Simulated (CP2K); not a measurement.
Consider formylacetaldehyde at its PBE geometry (Å).

```xyz
9

O    -1.3823   -1.3456   -0.4936
C    -1.2812   -0.1791   -0.1524
C     0.0353    0.5234    0.1042
C     1.2473   -0.3829    0.0628
O     2.1785   -0.2773    0.8424
H    -2.1910    0.4536   -0.0065
H     0.1486    1.2954   -0.6813
H    -0.0003    1.0746    1.0563
H     1.2452   -1.1621   -0.7317
```

Method: CP2K XAS_TDP, all-electron GAPW, PBEh(45%), aug-cc-pVDZ, TDA, GW2X-corrected core level, no relativity.

Where do the O K-edge lines lie, and how strong are they?

Leading lines: O1 531.45 eV. The leading line of an atom is its first one with 35 % of the strongest within 2.5 eV of its lowest line over the strength cut. Core ionisation energies at this level: O1 538.78 eV.

The first six lines of each atom with a strength over 0.0015:

```
            atom  energy (eV)  states  strength, one atom  above the computed threshold
O1 (bonded to C)       531.45       1              0.0462                              
                       538.59       1              0.0038                              
                       539.44       1              0.0017                           yes
                       539.89       1              0.0047                           yes
                       540.05       1              0.0023                           yes
                       540.87       1              0.0025                           yes
```

Lines are vertical, at one geometry, with no vibrational structure. GW2X ionisation energies and lines can be off by 1 to 2 eV either way, and a good line position may hide errors that cancel. Atoms with the same bonds but other surroundings in this conformer are left out. These values hold no scalar relativity, about 0.4 eV for O 1s. Rydberg lines, and the discretised continuum above threshold, depend on the basis and the box.

The run (CP2K, core-level spectrum, PBEh(45%), all-electron, C3H4O2, 9 atoms, basis aug-cc-pVDZ) took 17 s on 2 threads of Arm Neoverse V1, shared host.

[Banner, clock and machine lines of the logs are left out without a mark of their own.]

[Logs are printed without paths, hosts, clocks, repeated set-up lines and the standing remarks that a program may print on its own settings, such as how far it seeks lower states.]

[Hosts, paths, dates, database ids (printed as entryN), source tags and the programs' standing remarks are cut or masked in the printed files.]
